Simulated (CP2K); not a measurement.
Consider trifluoroethylene at its PBE geometry (Å).

```xyz
6

F     1.4956    1.0044    0.1391
C     0.6968   -0.0972    0.0563
C    -0.6304    0.0166   -0.0533
F    -1.3101    1.1600   -0.0935
F    -1.4624   -1.0303   -0.1385
H     1.2104   -1.0534    0.0898
```

Method: CP2K XAS_TDP, all-electron GAPW, PBEh(45%), aug-cc-pVDZ, TDA, GW2X-corrected core level, no relativity.

Predict the bright core excitations at the F K edge.

Leading lines: F1 689.29 eV and F4 690.68 eV. The leading line of an atom is its first one with 35 % of the strongest within 2.5 eV of its lowest line over the strength cut. Core ionisation energies at this level: F1 693.26 and F4 694.03 eV.

The first six lines of each atom with a strength over 0.0015:

```csv
atom,energy (eV),states,"strength, one atom",above the computed threshold
F1 (bonded to C),689.29,1,0.0322,
,690.49,1,0.0080,
,691.57,1,0.0044,
,692.84,1,0.0060,
,693.85,1,0.0026,yes
,693.99,1,0.0035,yes
F4 (bonded to C),690.68,1,0.0272,
,690.96,1,0.0102,
,692.47,1,0.0056,
,693.22,1,0.0151,
,693.36,1,0.0017,
,693.78,1,0.0017,
```

Lines are vertical, at one geometry, with no vibrational structure. GW2X ionisation energies and lines can be off by 1 to 2 eV either way, and a good line position may hide errors that cancel. Atoms with the same bonds but other surroundings in this conformer are left out. These values hold no scalar relativity, about 0.7 eV for F 1s. Rydberg lines, and the discretised continuum above threshold, depend on the basis and the box.

Cost of the run (CP2K, core-level spectrum, PBEh(45%), all-electron, C2HF3, 6 atoms, basis aug-cc-pVDZ): 14 s of wall time on 2 threads of Arm Neoverse V2, shared host.

[Banner, clock and machine lines of the logs are left out without a mark of their own.]

[Logs are printed without paths, hosts, clocks, repeated set-up lines and the standing remarks that a program may print on its own settings, such as how far it seeks lower states.]

[Hosts, paths, dates, database ids (printed as entryN), source tags and the programs' standing remarks are cut or masked in the printed files.]
